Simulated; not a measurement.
# I(V) of Zr(0001) + 3 layers Hf(0001) / 5.0 Å vacuum / Zr(0001)

Wanted: I(V), the biased transmission and the potential profile of Zr(0001) + 3 layers Hf(0001) / 5.0 Å vacuum / Zr(0001).

Calculated with an electronic-structure code; plane-wave DFT, PBE, PAW files; density and current solved under bias between two reservoirs (Landauer), atoms on ideal sites; PAW set soft_1.

### 1. The starting structure

The cell holds 23 atoms: 20 Zr and 3 Hf. Its edges and angles: a = 3.232 Å, b = 3.232 Å, c = 72.795 Å, α = 90.0°, β = 90.0°, γ = 120.0°. It derives from Zr and Hf. Regions: left lead, 13 atoms (10 Zr and 3 Hf); right lead, 10 atoms (10 Zr). Vacuum lies along c.

### 2. The bias sweep

The density is solved on a 7×7 mesh with one point along the slab's normal, since vacuum closes the cell; the transmission takes a finer 16×16 mesh, because tunnelling weighs small parts of the zone. The current is taken at 300 K, and the energy step of 0.036 eV resolves that Fermi function; the density is filled with the wider smearing of 0.1 eV, which the coarser mesh needs. The outer part of each lead acts as a reservoir. Both signs of the bias are run because the two electrodes differ.

Input file input.yaml:

```yaml
crystal:
  lattice:
    - [3.232, 0.0, 0.0]
    - [-1.616, 2.798994105, 0.0]
    - [0.0, 0.0, 72.7946505813]
  atoms:
    - { symbol: Zr, position: [0.3333333333, 0.6666666667, 0.0961609122] }
    - { symbol: Zr, position: [0.6666666667, 0.3333333333, 0.1315137846] }
    - { symbol: Zr, position: [0.3333333333, 0.6666666667, 0.1668666571] }
    - { symbol: Zr, position: [0.6666666667, 0.3333333333, 0.2022195296] }
    - { symbol: Zr, position: [0.3333333333, 0.6666666667, 0.2375724021] }
    - { symbol: Zr, position: [0.6666666667, 0.3333333333, 0.2729252746] }
    - { symbol: Zr, position: [0.3333333333, 0.6666666667, 0.3082781471] }
    - { symbol: Zr, position: [0.6666666667, 0.3333333333, 0.3436310196] }
    - { symbol: Zr, position: [0.3333333333, 0.6666666667, 0.3789838921] }
    - { symbol: Zr, position: [0.6666666667, 0.3333333333, 0.4143367646] }
    - { symbol: Hf, position: [0.3333333333, 0.6666666667, 0.4490059346] }
    - { symbol: Hf, position: [0.6666666667, 0.3333333333, 0.4829914021] }
    - { symbol: Hf, position: [0.3333333333, 0.6666666667, 0.5169768696] }
    - { symbol: Zr, position: [0.3333333333, 0.6666666667, 0.5856632354] }
    - { symbol: Zr, position: [0.6666666667, 0.3333333333, 0.6210161079] }
    - { symbol: Zr, position: [0.3333333333, 0.6666666667, 0.6563689804] }
    - { symbol: Zr, position: [0.6666666667, 0.3333333333, 0.6917218529] }
    - { symbol: Zr, position: [0.3333333333, 0.6666666667, 0.7270747254] }
    - { symbol: Zr, position: [0.6666666667, 0.3333333333, 0.7624275979] }
    - { symbol: Zr, position: [0.3333333333, 0.6666666667, 0.7977804704] }
    - { symbol: Zr, position: [0.6666666667, 0.3333333333, 0.8331333429] }
    - { symbol: Zr, position: [0.3333333333, 0.6666666667, 0.8684862154] }
    - { symbol: Zr, position: [0.6666666667, 0.3333333333, 0.9038390878] }
kpoints:
  mp_grid: { grid: [7, 7, 1] }
hamiltonian:
  xc: pbe
  pseudopotentials: { kind: paw, paw: { folder: soft_1 } }
scf:
  occupations: { method: fermi_dirac, width: 0.1 }
  max_iter: 80
output:
  current_voltage:
    leads: [[4, 6], [17, 19]]
    bias: [0.5, -0.5, 1.0, -1.0]
    kmesh: [16, 16]
    de: 0.036
    electrode_ends: [12, 13]
  write_potential: true
  write_density: true
  volumetric_format: npy
  elf: true
```

Started as:

```
> dft run input.yaml --threads 4 --pin off --max-ram 15360MiB --backend cpu --events-out ev --progress --plain --runs-dir out
```

Numbers of over 12 decimals in the logs are rounded to 6 here.

Log:

```text
Engine: dft, x86_64-unknown-linux-gnu
Pseudopotentials: kind: paw
Pseudopotential: Zr, paw, valence charge 12, recommended cutoff 420 eV (normal), soft_1/Zr.paw
Pseudopotential: Hf, paw, valence charge 26, recommended cutoff 420 eV (normal), soft_1/Hf.paw
Functional definition: PBE
  parameter kappa = 0.804
  parameter beta = 0.066725
  exchange = pbe_x(kappa = kappa, mu = beta*pi^2/3)
  correlation = pbe_c(beta = beta)
Crystal: 23 atoms, lattice volume = 658.526 Å³
Basis set: ecut = 420 eV, 13119 PW (Γ)
Bands: 191, of which v1, the nominal top of the filled ones, is band 159 counted from 1 (158 counted from 0)
Symmetry: 6 space group operations
Space group: P3m1 (ITA 156), of the structure as read, at distance tolerance 8.7e-5 Å
k-points: 8 of 49 (time reversal used)
Non-local potential: Zr, projectors of the file, l = 0: 3, l = 1: 2, l = 2: 2, l = 3: 1
Non-local potential: Hf, projectors of the file, l = 0: 3, l = 1: 2, l = 2: 2, l = 3: 3
PAW form: soft (Blöchl's): semilocal exchange-correlation on the pseudo side does not see the compensation charge
PAW one-centre angular grid: Zr, 590 points (default); XC on 64 Gauss nodes
PAW one-centre angular grid: Hf, 590 points (default); XC on 64 Gauss nodes
Initial density: superposition of atomic densities (neutral atoms: chi_scale 0, normalization atom)
Initial wavefunctions: pseudopotential atomic-orbital guess
Functional: x = pbe(κ = 0.804, μ = 0.219515), c = pbe(β = 0.066725)
SCF iter   1: F=—  HF=-130849.116350 eV  |F-HF|=—  |Δ(HF+E_count)|=         —  Δρ=3.67e-2  dr2=6.26e2  ethr=3.10e-3  ⟨swp⟩=9.9  Hψ=5982  notcnv=0
preconditioner: auto → LDOS  [metal: Δε(μ)=0.014 eV  Ē_g=5.411 eV  σ=0.100 eV  W_gap=0.03  n_scr=180 (ndim 8)  ℏωp=16.8 eV  f_vac=0.151  D(μ)=34.64/eV (n_scr^D=364)  β→1.0]
SCF iter   2: F=—  HF=-130849.567551 eV  |F-HF|=—  |Δ(HF+E_count)|=   4.51e-1  Δρ=3.78e-2  dr2=7.08e2  ethr=3.10e-3  ⟨swp⟩=10.6  Hψ=7332  notcnv=0  defer=2
SCF iter   3: F=—  HF=-130840.627697 eV  |F-HF|=—  |Δ(HF+E_count)|=    8.94e0  Δρ=8.13e-3  dr2=4.71e0  ethr=3.10e-3  ⟨swp⟩=9.1  Hψ=6023  notcnv=0  defer=1
SCF iter   4: F=—  HF=-130840.575522 eV  |F-HF|=—  |Δ(HF+E_count)|=   5.22e-2  Δρ=3.01e-3  dr2=2.07e0  ethr=1.48e-3  ⟨swp⟩=4.9  Hψ=2447  notcnv=0  defer=1
SCF iter   5: F=—  HF=-130840.567837 eV  |F-HF|=—  |Δ(HF+E_count)|=   7.69e-3  Δρ=1.20e-3  dr2=4.75e-2  ethr=6.51e-4  ⟨swp⟩=2.1  Hψ=1702  notcnv=0
SCF iter   6: F=—  HF=-130840.566891 eV  |F-HF|=—  |Δ(HF+E_count)|=   9.47e-4  Δρ=7.39e-4  dr2=3.82e-2  ethr=1.49e-5  ⟨swp⟩=8.4  Hψ=4703  notcnv=1
SCF iter   7: F=—  HF=-130840.565158 eV  |F-HF|=—  |Δ(HF+E_count)|=   1.73e-3  Δρ=2.41e-4  dr2=8.84e-3  ethr=1.20e-5  ⟨swp⟩=3.2  Hψ=3180  notcnv=1
SCF iter   8: F=—  HF=-130840.565192 eV  |F-HF|=—  |Δ(HF+E_count)|=   3.50e-5  Δρ=9.02e-5  dr2=9.60e-4  ethr=2.78e-6  ⟨swp⟩=2.2  Hψ=2078  notcnv=0
SCF iter   9: F=—  HF=-130840.565222 eV  |F-HF|=—  |Δ(HF+E_count)|=   2.97e-5  Δρ=4.34e-5  dr2=8.59e-5  ethr=3.02e-7  ⟨swp⟩=3.5  Hψ=2192  notcnv=0
SCF iter  10: F=—  HF=-130840.564218 eV  |F-HF|=—  |Δ(HF+E_count)|=   1.00e-3  Δρ=1.86e-5  dr2=5.66e-5  ethr=2.70e-8  ⟨swp⟩=4.0  Hψ=3528  notcnv=0
SCF iter  11: F=—  HF=-130840.564217 eV  |F-HF|=—  |Δ(HF+E_count)|=   1.02e-6  Δρ=7.00e-6  dr2=2.07e-6  ethr=1.78e-8  ⟨swp⟩=2.6  Hψ=2243  notcnv=0
SCF iter  12: F=—  HF=-130840.564218 eV  |F-HF|=—  |Δ(HF+E_count)|=   3.59e-7  Δρ=3.56e-6  dr2=4.69e-7  ethr=6.50e-10  ⟨swp⟩=4.0  Hψ=3698  notcnv=0
SCF iter  13: F=-130840.564218 eV  HF=-130840.564218 eV  |F-HF|=4.33e-8  |Δ(HF+E_count)|=   2.79e-7  Δρ=1.84e-6  dr2=6.38e-8  ethr=3.14e-11  ⟨swp⟩=25.5  Hψ=9481  notcnv=0
SCF 1 converged in 13 iterations: F = -130840.564218 eV  dr2 = 6.38e-8
  greatest PAW one-centre occupation: 0.999 electrons in one spin orbital (limit 2), on the Hf atom at site 12 (counted from 0), in its partial waves of l = 0
bias +0 V, iteration  1: dr2 2.56e-1 eV, mean Fermi level 10.9927 eV
bias +0 V, iteration  2: dr2 3.64e-3 eV, mean Fermi level 10.9936 eV
bias +0 V, iteration  3: dr2 3.32e-4 eV, mean Fermi level 10.9949 eV
bias +0 V, iteration  4: dr2 1.16e-4 eV, mean Fermi level 10.9953 eV
bias +0 V, iteration  5: dr2 4.68e-6 eV, mean Fermi level 10.9954 eV
bias +0 V, iteration  6: dr2 3.18e-6 eV, mean Fermi level 10.9955 eV
bias +0 V, iteration  7: dr2 4.59e-7 eV, mean Fermi level 10.9956 eV
bias +0 V, iteration  8: dr2 2.08e-8 eV, mean Fermi level 10.9956 eV
bias +0.5 V, iteration  1: dr2 6.85e2 eV, mean Fermi level 10.9339 eV
bias +0.5 V, iteration  2: dr2 1.17e2 eV, mean Fermi level 10.9718 eV
bias +0.5 V, iteration  3: dr2 3.09e0 eV, mean Fermi level 10.9781 eV
bias +0.5 V, iteration  4: dr2 1.55e-2 eV, mean Fermi level 10.9782 eV
bias +0.5 V, iteration  5: dr2 2.72e-3 eV, mean Fermi level 10.9784 eV
bias +0.5 V, iteration  6: dr2 1.57e-3 eV, mean Fermi level 10.9783 eV
bias +0.5 V, iteration  7: dr2 1.93e-4 eV, mean Fermi level 10.9783 eV
bias +0.5 V, iteration  8: dr2 7.45e-5 eV, mean Fermi level 10.9784 eV
bias +0.5 V, iteration  9: dr2 1.27e-5 eV, mean Fermi level 10.9784 eV
bias +0.5 V, iteration 10: dr2 7.89e-7 eV, mean Fermi level 10.9784 eV
bias +0.5 V, iteration 11: dr2 7.88e-8 eV, mean Fermi level 10.9784 eV
bias -0.5 V, iteration  1: dr2 4.19e-1 eV, mean Fermi level 11.0125 eV
bias -0.5 V, iteration  2: dr2 5.26e-2 eV, mean Fermi level 11.0134 eV
bias -0.5 V, iteration  3: dr2 1.12e-2 eV, mean Fermi level 11.0154 eV
bias -0.5 V, iteration  4: dr2 7.49e-4 eV, mean Fermi level 11.0156 eV
bias -0.5 V, iteration  5: dr2 1.85e-4 eV, mean Fermi level 11.0155 eV
[...]
bias -1 V, iteration  4: dr2 1.09e-2 eV, mean Fermi level 11.0345 eV
bias -1 V, iteration  5: dr2 3.63e-3 eV, mean Fermi level 11.0350 eV
bias -1 V, iteration  6: dr2 8.16e-4 eV, mean Fermi level 11.0350 eV
bias -1 V, iteration  7: dr2 1.69e-5 eV, mean Fermi level 11.0350 eV
bias -1 V, iteration  8: dr2 1.01e-5 eV, mean Fermi level 11.0349 eV
bias -1 V, iteration  9: dr2 4.70e-7 eV, mean Fermi level 11.0349 eV
bias -1 V, iteration 10: dr2 3.20e-7 eV, mean Fermi level 11.0349 eV
bias -1 V, iteration 11: dr2 3.17e-8 eV, mean Fermi level 11.0349 eV
transmission: 144 of 1440 steps passed
transmission: 288 of 1440 steps passed
[...]
transmission: 1500 of 1500 steps passed
WARN: The output density's exchange-correlation potential varies sharply where the density is thin. Do not read a vacuum level from v_tot or v_xc, or from such a field of the output density. On a cell that repeats whose density bears no net charge and no dipole along the vacuum's axis use v_es (v_loc + v_h of the components); under efield.dipole_correction with no amplitude use v_es + v_field, which holds any externa [...]
SCF converged after 13 iterations
Free energy (F): -130840.564218 eV
Harris-Foulkes:  -130840.564218 eV  (|F-HF|=4.33e-8)
Internal energy: -130839.568952 eV  (E = F + TS)
E sigma→0 (E₀):  -130840.066585 eV
Entropy (-TS):   -0.995266 eV (-43.272 meV/atom)
Fermi energy:    10.998533 eV
--- Per-component energies (eV) ---
  E_band       = -3248.434750
  E_kinetic    = 7529.344670
  E_local      = -602916.016707  (includes V_loc(G=0)·N_el)
  E_nonlocal   = 1676.035111
  E_hartree    = 298462.958433
  E_xc         = -3883.746971
  E_vxc        = -4407.211624  (∫ρ·V_xc dr)
  E_paw        = -82365.818451  (= ΣΔE_a)
  E_vpaw       = -2056.512159  (= ΣTr[D̂ρ^β])
  E_aug_tail   = -0.000261  (compensation charges beyond the density's cutoff)
  E_ewald      = 250657.675225
  E_smearing   = -0.995266  (= −TS)
  E_closure    = 0.000000  (closes the sum)
  Σ components = -130840.564218   (vs F -130840.564218, Δ=0.00e0)
--- Band table (eV; the first three rows and the last of 8) ---
  k-point 0: bands = [... 155 lower, 11.6953, 11.6953, 11.7039, 11.7039, 11.7479, 11.7479, 11.7623, 11.7696, ... 28 higher]
  k-point 1: bands = [... 155 lower, 11.1349, 11.1546, 11.2562, 11.2738, 11.2776, 11.3384, 11.3796, 11.4757, ... 28 higher]
  k-point 2: bands = [... 155 lower, 10.5339, 10.5386, 10.7389, 10.9432, 10.9434, 11.0801, 11.2652, 11.2751, ... 28 higher]
  k-point 7: bands = [... 155 lower, 10.3338, 10.3406, 10.7349, 10.7583, 10.8165, 10.8204, 10.8549, 10.8918, ... 28 higher]
--- Current–voltage curve ---
  leads      : [4, 6] from 7.00 to 30.16 and [17, 19] from 42.63 to 65.79 Å, reservoirs outside 21.74 and 51.06
  electrodes : end at 37.63 and 42.63 Å
  density    : 317 bands, filled at a thermal energy of 1.000e-1 eV; current at 300 K
  bias (V)   current (A)   every other point   every other energy   edges, levels   drop (V)   electrons moved   misfit (meV)   iterations
        +0      0.0000e0            0.0000e0             0.0000e0        0.0000e0     +0.000            0.00e0           44.8   8
      +0.5     2.8178e-6           1.5216e-6            2.8166e-6       3.7910e-8     +0.421          -7.08e-4           83.5   11
      -0.5    -2.2610e-6          -1.6179e-6           -2.2630e-6       5.3226e-8     -0.431          -2.90e-3           62.5   10
        +1     8.0945e-6           7.8808e-6            8.0717e-6       5.1634e-7     +0.882           5.47e-3          115.8   11
        -1    -4.9171e-6          -4.3934e-6           -4.9337e-6       5.4896e-7     -0.895          -7.42e-3           77.4   11
  At 0 V the conductance is 9.2895e-6 S, 1.0269e14 S/m².
```

Elapsed: 20 min, on 4 threads of Intel Xeon Platinum 8259CL at 2.50GHz (Skylake/Cascade Lake), shared host; peak memory 4.9 GiB; 69 min of CPU time.

This step gave:

* free energy: -130840.5642 eV
* energy at zero smearing: -130840.0666 eV
* Fermi energy: 11.00 eV
* conductance at 0 V: 1.03e14 S/m²
* conductance at 0 V per cell: 0.1199 G₀
* current at 0.5 V: 2.82e-6 A
* voltage drop at 0.5 V: 0.4205 V
* current at -0.5 V: -2.26e-6 A
* voltage drop at -0.5 V: -0.4310 V
* current at 1 V: 8.09e-6 A
* voltage drop at 1 V: 0.8819 V
* current at -1 V: -4.92e-6 A
* voltage drop at -1 V: -0.8951 V
* cell area: 9.046 Å²
* I/V at the lowest positive bias, per cell: 0.07274 G₀

Cell area 9.046 Å². Current through one cell, I against bias:

```csv
bias (V),"current through one cell, I (μA)"
-1.000,-4.92
-0.500,-2.26
0.000,0
0.500,2.82
1.000,8.09
```

Curves for up to five of the biases; the window between the two Fermi levels is ±V/2. Transmission per spin, zone mean against energy, zero at the mean Fermi level; read off at these points:

```
energy (eV)     0 V   0.5 V  -0.5 V      1 V     -1 V
     -0.792       -       -       -  0.00527   1.9e-4
     -0.720       -       -       -  0.00179  0.00108
     -0.648       -       -       -  0.00719  0.00741
     -0.612       -       -       -   0.0242   0.0103
     -0.540       -  0.0625  0.0315   0.0337   0.0345
     -0.468       -  0.0456  0.0273   0.0722   0.0201
     -0.396       -  0.0457  0.0658   0.0564   0.0349
     -0.360       -  0.0537  0.0374   0.0629   0.0464
     -0.288  0.0719  0.0595  0.0404   0.0952   0.0600
     -0.216  0.0399  0.0645  0.0366    0.185   0.0649
     -0.144  0.0837  0.0364  0.0116    0.168   0.0618
     -0.108  0.0934  0.0169  0.0123    0.208   0.0803
     -0.072   0.102  0.0190  0.0241    0.222    0.120
     -0.036  0.0830  0.0174  0.0242    0.159   0.0923
      0.000   0.121  0.0387  0.0290    0.156   0.0908
      0.036   0.130  0.0345  0.0597    0.160   0.0926
      0.108   0.141   0.111  0.0842    0.115   0.0693
      0.144   0.142   0.148   0.116   0.0891   0.0586
      0.216   0.190   0.172   0.132   0.0574   0.0566
      0.288   0.265   0.101   0.115   0.0769   0.0581
      0.360       -  0.0839  0.0944    0.102   0.0746
      0.396       -  0.0733  0.0986   0.0712   0.0651
      0.468       -   0.172   0.232   0.0429   0.0437
      0.540       -   0.252   0.238   0.0223   0.0132
      0.612       -       -       -   0.0266   0.0310
      0.648       -       -       -   0.0422   0.0572
      0.720       -       -       -   0.0531   0.0219
      0.792       -       -       -   0.0961    0.102
```

The open channels of the leads at 0 V, zone mean by energy, zero at the Fermi level:

| energy (eV) | channels left | channels right |
| --- | --- | --- |
| -0.288 | 0.527 | 0.527 |
| -0.252 | 0.363 | 0.363 |
| -0.216 | 0.363 | 0.363 |
| -0.180 | 0.469 | 0.469 |
| -0.144 | 0.516 | 0.516 |
| -0.108 | 0.609 | 0.609 |
| -0.072 | 0.656 | 0.656 |
| -0.036 | 0.656 | 0.609 |
| 0.000 | 0.703 | 0.703 |
| 0.036 | 0.703 | 0.703 |
| 0.072 | 0.711 | 0.707 |
| 0.108 | 0.805 | 0.805 |
| 0.144 | 0.898 | 0.898 |
| 0.180 | 1.04 | 1.04 |
| 0.216 | 1.27 | 1.23 |
| 0.252 | 1.32 | 1.27 |
| 0.288 | 1.25 | 1.25 |

Hartree potential energy less that at 0 V, planar mean against z:

```csv
z (Å),0.5 V (eV),-0.5 V (eV),1 V (eV),-1 V (eV)
0,-0.0207,0.0169,-0.0377,0.0416
5,0.233,-0.231,0.462,-0.459
10,0.232,-0.229,0.460,-0.460
15,0.229,-0.226,0.456,-0.454
20,0.221,-0.205,0.433,-0.418
25,0.209,-0.202,0.414,-0.407
30,0.165,-0.179,0.345,-0.382
35,0.0905,-0.107,0.235,-0.241
40,-0.0931,-0.0392,-0.200,-0.0986
45,-0.169,0.181,-0.374,0.388
50,-0.210,0.228,-0.465,0.477
55,-0.250,0.256,-0.508,0.522
60,-0.265,0.268,-0.535,0.537
65,-0.268,0.271,-0.540,0.541
70,-0.173,0.170,-0.342,0.345
```

ELF in the ca plane at fractional y = 0.667, with atoms of Zr and Hf within 0.2 Å of it. It is the smooth field of the valence electrons, not physical close to the nuclei.

Ten even steps from '0' (0.07) to '9' (0.86), each cell a mean:
```
32124311332112321243113321134211320243211233
42124311332113431244113422234212321244322333
22112212211321121122122112212211111221221112
12332233126885123322331257741233234313676300
33666664268468426666751489972367777426999610
33677774268358426777751599983367788426999610
12433343137886224333441268851243345413787400
12111112212431121111122113211211111321232111
```
Columns run along c (16.0 Å, from fractional 0.32 to 0.54 of the cell), rows up along a (3.2 Å). Atoms in or near the plane, at fractional coordinates: Zr at (0.38, 0.33), Hf at (0.45, 0.33), Hf at (0.52, 0.33).

Electrostatic potential energy in the ca plane at fractional y = 0.667, with atoms of Zr and Hf within 0.2 Å of it. With pseudopotentials it is smooth inside the atoms' cores, unlike the true potential.

Values in eV, 5 rows by 16 columns, each cell a mean:
```
 10  -5   5  11   9  11  -3   2  11   9  11  -1   3  11   9  12
 10   1   7   7   0  10   3   6   8   1   9   3   6   7   0  11
  8  11  11 -12 -30   4  11  11  -5 -19   2  11  11  -7 -20   3
  7  12  12 -16 -33   2  12  12  -8 -17   0  12  12 -10 -17   0
  9   6   9   0 -13   8   7   8   3 -10   7   7   8   2 -10   8
```
Columns run along c (16.0 Å, from fractional 0.32 to 0.54 of the cell; values clipped at the 3rd and 97th percentile), rows up along a (3.2 Å). Atoms in or near the plane, at fractional coordinates: Zr at (0.38, 0.33), Hf at (0.45, 0.33), Hf at (0.52, 0.33).

Valence density in the ca plane at fractional y = 0.667, with atoms of Zr and Hf within 0.2 Å of it. It is the smooth field of the valence electrons, not physical close to the nuclei.

Ten steps, logarithmic in the rise over the least value, from '0' (0 e/Å³) to '9' (40 e/Å³), each cell a mean:
```
00012110000000000111100000000001110000000000
00012110000000000121100000000001211000000000
00011100001111000011000011110001110000111000
00000000013432100000000145521000000012464200
10000000124554100000001379851000000014897410
10000000124554200000001379952000000014898410
10000000013443100000000146631000000012565200
00001100001211000011000012210000110001121000
```
Columns run along c (16.0 Å, from fractional 0.32 to 0.54 of the cell), rows up along a (3.2 Å). Atoms in or near the plane, at fractional coordinates: Zr at (0.38, 0.33), Hf at (0.45, 0.33), Hf at (0.52, 0.33).

The biased cycles converged, and the potential of a lead differs from one period to the next by at most 116 meV, more than the few hundredths of an eV wanted.

By hand: at 1 V the transmission averages 0.108 per spin between −V/2 and V/2, so I ≈ G0 T V = 7.748×10⁻⁵ S × 0.108 × 1 V = 8.3e-6 A, against 8.1e-6 A from the program's sum.

### 3. Differences of the sweep

This step: plane-wave DFT, PBE, PAW files; density and current solved under bias between two reservoirs (Landauer), differences of the sweep; PAW set soft_1.

The dI/dV by differences by bias:

| bias (V) | dI/dV by differences (G0 a cell) |
| --- | --- |
| -0.750 | 0.0686 |
| -0.250 | 0.0584 |
| 0.250 | 0.0727 |
| 0.750 | 0.136 |

Rectification, by row:

| \|V\| (V) | I(+V) / \|I(-V)\| |
| --- | --- |
| 0.5 | 1.246 |
| 1 | 1.646 |

### 4. Outcome

- conductance at 0 V: 1.0e14 S/m²
- current density at -1 V: -5.44e13 A/m²
- current density at -0.5 V: -2.50e13 A/m²
- current density at 0.5 V: 3.11e13 A/m²
- current density at 1 V: 8.95e13 A/m²
- voltage drop at 1 V: 0.882 V

**Reading.** The junction passes 8.9e13 A/m² at 1 V and has a conductance of 1.0e14 S/m² at 0 V. With 0.12 G0 per surface cell the junction lies between tunnelling and contact. 88.2 % of the bias falls between the cuts in the two leads at 1 V, the rest at the reservoirs. From 0.5 to 1 V in size, I/V changes by a factor of 1.4 on the positive branch (superlinear) and 1.1 on the negative one (near linear). The conductance at 0 V is 1.6 times I/V at 0.5 V: the 0 V transmission averaged over ±0.25 eV is 0.11; the step from there to 0.073 is the change of the transmission under bias. The leads' potential fails to repeat by up to 116 meV, more than the few hundredths of an eV wanted. On every other k-point the current differs by up to 46 % (at 0.5 V), so the mesh isn't converged. Spin-orbit coupling is left out, which matters for Hf. Hf(0001) is stretched by 1.1 % in plane to fit Zr(0001), at its own atomic volume.

[Logs are printed without paths, hosts, clocks, repeated set-up lines and the standing remarks that a program may print on its own settings, such as how far it seeks lower states.]

[Hosts, paths, dates, database ids (printed as entryN), source tags and the programs' standing remarks are cut or masked in the printed files.]
